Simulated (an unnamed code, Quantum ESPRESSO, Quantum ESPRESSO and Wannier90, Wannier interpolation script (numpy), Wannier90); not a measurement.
# Spin Hall response of honeycomb GaP sheet capped with H on both sides

How well does honeycomb GaP sheet capped with H on both sides turn a charge current into a spin current?

Main program and level: Quantum ESPRESSO and Wannier90; PBE, plane waves, spinors with spin–orbit coupling; Wannier interpolation.

This is a report of a sequence of runs, with most program output left out.

**1. Set-up**

The cell holds 4 atoms: 1 Ga, 1 P and 2 H. Its edges and angles: a = 4.019 Å, b = 4.019 Å, c = 16.510 Å, α = 90.0°, β = 90.0°, γ = 120.0°. own sheet built from covalent radii, 13 A of vacuum; start for a relaxation. Vacuum lies along c.

Coordinates:

```cif
data_structure
_symmetry_space_group_name_H-M 'P 1'
_symmetry_Int_Tables_number 1
_cell_length_a 4.0192
_cell_length_b 4.0192
_cell_length_c 16.5100
_cell_angle_alpha 90.000
_cell_angle_beta 90.000
_cell_angle_gamma 120.000
_cell_volume 230.97
loop_
_atom_site_label
_atom_site_type_symbol
_atom_site_fract_x
_atom_site_fract_y
_atom_site_fract_z
_atom_site_occupancy
Ga1 Ga 0.33333 0.66667 0.51590 1
P2 P 0.66667 0.33333 0.47956 1
H3 H 0.33333 0.66667 0.60857 1
H4 H 0.66667 0.33333 0.39597 1
```

 

**2. Coarse relaxation**

The built sheet is only a guess, so atoms and in-plane cell are relaxed first, cheaply: no spin–orbit coupling and a coarse mesh. The height of the cell is held.

Input file input.yaml:

```yaml
crystal:
  lattice:
    - [4.019224, 0.0, 0.0]
    - [-2.009612, 3.48075, 0.0]
    - [0.0, 0.0, 16.51]
  atoms:
    - { symbol: Ga, position: [0.33333333, 0.66666667, 0.51589945] }
    - { symbol: P, position: [0.66666667, 0.33333333, 0.47955784] }
    - { symbol: H, position: [0.33333333, 0.66666667, 0.60857056] }
    - { symbol: H, position: [0.66666667, 0.33333333, 0.39597214] }
kpoints:
  mp_grid: { grid: [5, 5, 1] }
scf:
  occupations: { method: fermi_dirac, width: 0.05 }
  max_iter: 100
  lower_state_search: "off"
hamiltonian:
  xc: pbe
  pseudopotentials: { kind: paw, paw: { folder: soft_1 } }
relax:
  adjacent_minimum: "off"
  f_tol: 0.05
  max_steps: 40
  cell: { fix: [c, alpha, beta] }
```

On the command line:

```
> dft run input.yaml --threads 4 --pin off --max-ram 10240MiB --backend cpu --events-out ev --progress --plain --runs-dir out
```

Wall time 6.5 s (4 threads of Arm Neoverse V1, shared host); peak memory 0.44 GiB; 12 s of CPU time.

The steps of the relaxation:

| step | energy less that of the first step (eV) | largest force component (eV/Å) | pressure (GPa) | volume (Å³) |
| --- | --- | --- | --- | --- |
| 1 | 0.0000 | 1.0325 | 0.36 | 230.97 |
| 2 | -0.0851 | 0.9833 | -0.37 | 220.28 |
| 3 | -0.1219 | 0.1872 | -0.10 | 221.64 |
| 4 | -0.1244 | 0.0294 | -0.05 | 220.01 |
| 5 | -0.1248 | 0.0066 | -0.01 | 219.00 |
| 6* | -0.1235 | 0.0061 | -0.01 | 219.00 |

Relaxation steps marked * repeat the geometry before them on a plane-wave basis chosen anew for their cell, so energy and pressure can jump there.

Forces are held to the 6 operations that the run works with; a distortion that breaks them can't arise in this run.

| cell as run | before | after | change |
| --- | --- | --- | --- |
| a (Å) | 4.019 | 3.914 | -2.6 % |
| b (Å) | 4.019 | 3.914 | -2.6 % |

The atoms that moved most (Å, along periodic axes as changes of fractional coordinates times the final cell, across vacuum about the mean position):

| atom | dx | dy | dz | length |
| --- | --- | --- | --- | --- |
| H4 | 0.000 | 0.000 | -0.125 | 0.125 |
| H3 | 0.000 | 0.000 | 0.118 | 0.118 |
| Ga1 | 0.000 | 0.000 | 0.088 | 0.088 |
| P2 | 0.000 | 0.000 | -0.082 | 0.082 |

Final coordinates:

```xyz
4
Lattice="3.9137 0.0000 0.0000 -1.9568 3.3893 0.0000 0.0000 0.0000 16.5100" Properties=species:S:1:pos:R:3
Ga    0.0000    2.2596    8.6057
P     1.9568    1.1298    7.8354
H     0.0000    2.2596   10.1660
H     1.9568    1.1298    6.4129
```

**3. Relaxation**

A finer mesh and a tighter force limit finish the relaxation; a new start also renews the basis for the changed cell.

input.yaml, the sections that differ from step 2:

```yaml
crystal:
  lattice:
    - [3.913677672, 0.0, 0.0]
    - [-1.956838836, 3.3893442861, 0.0]
    - [0.0, 0.0, 16.51]
  atoms:
    - { symbol: Ga, position: [0.3333333333, 0.6666666667, 0.5212431343] }
    - { symbol: P, position: [0.6666666667, 0.3333333333, 0.4745843376] }
    - { symbol: H, position: [0.3333333333, 0.6666666667, 0.6157455857] }
    - { symbol: H, position: [0.6666666667, 0.3333333333, 0.3884269323] }
kpoints:
  mp_grid: { grid: [7, 7, 1] }
relax:
  adjacent_minimum: "off"
  f_tol: 0.01
  max_steps: 60
  cell: { fix: [c, alpha, beta] }
# scf, hamiltonian: as in step 2
```

Elapsed: 1.6 s, on 4 threads; peak memory 0.44 GiB; 5.8 s of CPU time.

Little changed from the start: no atom moved by 0.005 Å and no cell edge by 0.1 %.

The relaxations use PAW potentials, the runs below norm-conserving ones.

**4. The state with spin–orbit coupling**

A spin Hall current needs spin–orbit coupling here, so the states are spinors from the start. The run fixes the density and the energy scale for the windows of the Wannier step.

Input file scf.in:

```
&control
  calculation = 'scf', prefix = 'w', outdir = './tmp', pseudo_dir = './pseudo'
/
&system
  ibrav = 0, nat = 4, ntyp = 3
  ecutwfc = 68
  occupations = 'smearing', smearing = 'fd', degauss = 0.003675
  nbnd = 33
  noncolin = .true., lspinorb = .true.
/
&electrons
  conv_thr = 1e-09, mixing_beta = 0.4, mixing_mode = 'plain', electron_maxstep = 100
/
CELL_PARAMETERS angstrom
 3.91367767 0.00000000 0.00000000
 -1.95683884 3.38934429 0.00000000
 0.00000000 0.00000000 16.51000000
ATOMIC_SPECIES
 Ga 1.0 Ga.upf
 P 1.0 P.upf
 H 1.0 H.upf
ATOMIC_POSITIONS crystal
 Ga 0.33333333 0.66666667 0.52124313
 P 0.66666667 0.33333333 0.47458434
 H 0.33333333 0.66666667 0.61574559
 H 0.66666667 0.33333333 0.38842693
K_POINTS automatic
 6 6 1 0 0 0
```

On the command line:

```
> OMP_NUM_THREADS=1 mpirun -n 4 pw.x -nk 4 -in scf.in > scf.out
```

This step gave:

```
Fermi energy : -1.853 eV
```

The run, held to time reversal, converged; its Fermi energy lies at -1.85 eV on this program's zero.

**5. Reference path**

A path that lies mostly off the mesh serves as the test of the interpolation.

Input file bands.in:

```
&control
  calculation = 'bands', prefix = 'w', outdir = './tmp', pseudo_dir = './pseudo', verbosity = 'low'
/
&system
  ibrav = 0, nat = 4, ntyp = 3
  ecutwfc = 68
  occupations = 'smearing', smearing = 'fd', degauss = 0.003675
  nbnd = 33
  noncolin = .true., lspinorb = .true.
/
&electrons
  conv_thr = 1e-09, mixing_beta = 0.4, mixing_mode = 'plain', electron_maxstep = 100, diago_full_acc = .true.
/
CELL_PARAMETERS angstrom
 3.91367767 0.00000000 0.00000000
 -1.95683884 3.38934429 0.00000000
 0.00000000 0.00000000 16.51000000
ATOMIC_SPECIES
 Ga 1.0 Ga.upf
 P 1.0 P.upf
 H 1.0 H.upf
ATOMIC_POSITIONS crystal
 Ga 0.33333333 0.66666667 0.52124313
 P 0.66666667 0.33333333 0.47458434
 H 0.33333333 0.66666667 0.61574559
 H 0.66666667 0.33333333 0.38842693
K_POINTS crystal_b
4
 0.00000000 0.00000000 0.00000000 10
 0.50000000 0.00000000 0.00000000 10
 0.33333333 0.33333333 0.00000000 10
 0.00000000 0.00000000 0.00000000 10
```

On the command line:

```
> OMP_NUM_THREADS=1 mpirun -n 4 pw.x -nk 4 -in bands.in > bands.out
```

The run ended with an error.

**6. States on the Wannier mesh**

This interface needs every point of a uniform mesh, without symmetry, and many empty states for the outer window.

Input file nscf.in:

```
&control
  calculation = 'nscf', prefix = 'w', outdir = './tmp', pseudo_dir = './pseudo', verbosity = 'low'
/
&system
  ibrav = 0, nat = 4, ntyp = 3
  ecutwfc = 68
  occupations = 'smearing', smearing = 'fd', degauss = 0.003675
  nbnd = 78
  noncolin = .true., lspinorb = .true.
  nosym = .true., noinv = .true.
/
&electrons
  conv_thr = 1e-09, mixing_beta = 0.4, mixing_mode = 'plain', electron_maxstep = 100, diago_full_acc = .true.
/
CELL_PARAMETERS angstrom
 3.91367767 0.00000000 0.00000000
 -1.95683884 3.38934429 0.00000000
 0.00000000 0.00000000 16.51000000
ATOMIC_SPECIES
 Ga 1.0 Ga.upf
 P 1.0 P.upf
 H 1.0 H.upf
ATOMIC_POSITIONS crystal
 Ga 0.33333333 0.66666667 0.52124313
 P 0.66666667 0.33333333 0.47458434
 H 0.33333333 0.66666667 0.61574559
 H 0.66666667 0.33333333 0.38842693
K_POINTS crystal
16
 0.0000000000 0.0000000000 0.0000000000 0.06250000
 0.0000000000 0.2500000000 0.0000000000 0.06250000
 0.0000000000 0.5000000000 0.0000000000 0.06250000
 ... (the rest of the uniform mesh)
```

On the command line:

```
> OMP_NUM_THREADS=1 mpirun -n 4 pw.x -nk 4 -in nscf.in > nscf.out
```

**7. Overlaps, projections and spin matrices**

Overlaps between neighbouring points give spreads and the position operator; the spin matrices serve the spin current.

Input file pw2wan.in:

```
&inputpp
  outdir = './tmp', prefix = 'w', seedname = 'w'
  write_mmn = .true., write_amn = .true., write_spn = .true., spn_formatted = .true.
/
```

On the command line:

```
> OMP_NUM_THREADS=1 mpirun -n 4 pw2wannier90.x -in pw2wan.in > pw2wannier90.out
```

**8. Wannier90**

Wannier90 first disentangles the subspace, then fixes the gauge.

Input file w.win:

```
num_wann = 20
num_bands = 68
exclude_bands = 1-10
dis_win_max = 13.66
dis_froz_max = 2.17
dis_num_iter = 200
dis_conv_tol = 1e-7
dis_mix_ratio = 0.8
num_iter = 200
conv_tol = 1e-6
conv_window = 4
num_print_cycles = 50
guiding_centres = true
spinors = true
spn_formatted = true
write_u_matrices = true
begin projections
f=0.333333,0.666667,0.521243:s;p
f=0.666667,0.333333,0.474584:s;p
f=0.333333,0.666667,0.615746:s
f=0.666667,0.333333,0.388427:s
end projections
begin unit_cell_cart
ang
 3.91367767 0.00000000 0.00000000
 -1.95683884 3.38934429 0.00000000
 0.00000000 0.00000000 16.51000000
end unit_cell_cart
begin atoms_frac
Ga 0.33333333 0.66666667 0.52124313
P 0.66666667 0.33333333 0.47458434
H 0.33333333 0.66666667 0.61574559
H 0.66666667 0.33333333 0.38842693
end atoms_frac
mp_grid = 4 4 1
begin kpoints
 0.0000000000 0.0000000000 0.0000000000
 0.0000000000 0.2500000000 0.0000000000
 0.0000000000 0.5000000000 0.0000000000
 ... (the rest of the uniform mesh)
end kpoints
```

On the command line:

```
> OMP_NUM_THREADS=1 mpirun -n 4 wannier90.x w > wannier90.out
```

This step gave:

```yaml
gauge_invariant_spread: 33.19 Å²
diagonal_spread: 0.6529 Å²
off_diagonal_spread: 5.852 Å²
total_spread: 39.69 Å²
```

**9. Sums over the zone**

Now the model is summed over the zone. Several meshes show the convergence; the finer ones use the symmetry of the state to skip equivalent points.

A script takes Wannier90's subspace and gauge as they are, with no iterations of its own, and reads the exact spin matrices. Pairs of states closer than 0.02 eV are damped in the spin and orbital sums (the key broadening serves the optics alone). Meshes are rounded to multiples of the Wannier mesh, and the results are averaged over the point group, which imposes its zeros and equalities. The cell holds 16.5 Å along the normal, vacuum included. Logs give S/cm of that cell; tables and results give the sheet's conductance, and components with a current or field along the normal have no meaning.

Input file berry.in:

```
seed = w
model = wannier90
reduce_mesh = true
fermi_energy = -1.77899
temperature = 100
threads = 4
meshes = 48 48 1  104 104 1  156 156 1
outer_window = -14.37 13.66
frozen_window = -14.37 2.17
broadening = 0.05
plane = -0.5 -0.5 -0.0  1 0 0  0 1 0
plane_points = 61
```

On the command line:

```
> python berry.py berry.in
```

The job ended after 3.1 s (4 threads; peak memory 0.11 GiB; 6.9 s of CPU time).

The model could not be held against a path, so its sums are not taken as properties.

This step gave:

```yaml
least_singular_value_of_the_projections: 0.1870
```

**10. Spin Hall conductivity by postw90**

postw90 gives one component by its own formula, as a check of size and sign.

Input file w.win:

```
(the same file with)
berry = true
berry_task = shc
shc_method = qiao
berry_kmesh = 48 48 1
shc_alpha = 1
shc_beta = 2
shc_gamma = 3
kubo_adpt_smr = false
kubo_smr_fixed_en_width = 0.05
fermi_energy_min = -2.7790
fermi_energy_max = -0.7790
fermi_energy_step = 0.1
```

On the command line:

```
> OMP_NUM_THREADS=1 mpirun -n 4 postw90.x w > shc.out
```

T = 0 K, mesh [48, 48, 1]. The spin Hall conductivity, z:xy stays at -0.0190 (hbar/e) e²/h for shift of the Fermi energy from -1 to 1 eV.

The scan is centred on the Fermi energy typed for the model. At zero temperature and on this coarse mesh it is a rough check.

**11. Summary of results**

| Quantity | Value |
| --- | --- |
| Hall conductivities | none obtained |

No Hall value is taken from this chain: the model could not be checked on a path, as told above.

[Logs and program files are shortened in this print: banners, set-up blocks, solver, clock and traceback lines can be left out without a mark of their own.]

[Logs are printed without paths, hosts, clocks, repeated set-up lines and the standing remarks that a program may print on its own settings, such as how far it seeks lower states.]

[Hosts, paths, dates, database ids (printed as entryN), source tags and the programs' standing remarks are cut or masked in the printed files.]

[Where a cell is said to come from a database of computed structures, the database is the Materials Project.]

[Lattice constants of own cells that a recipe calls measured were typed without a cited source.]

[This study's Quantum ESPRESSO runs used version 7.5.]
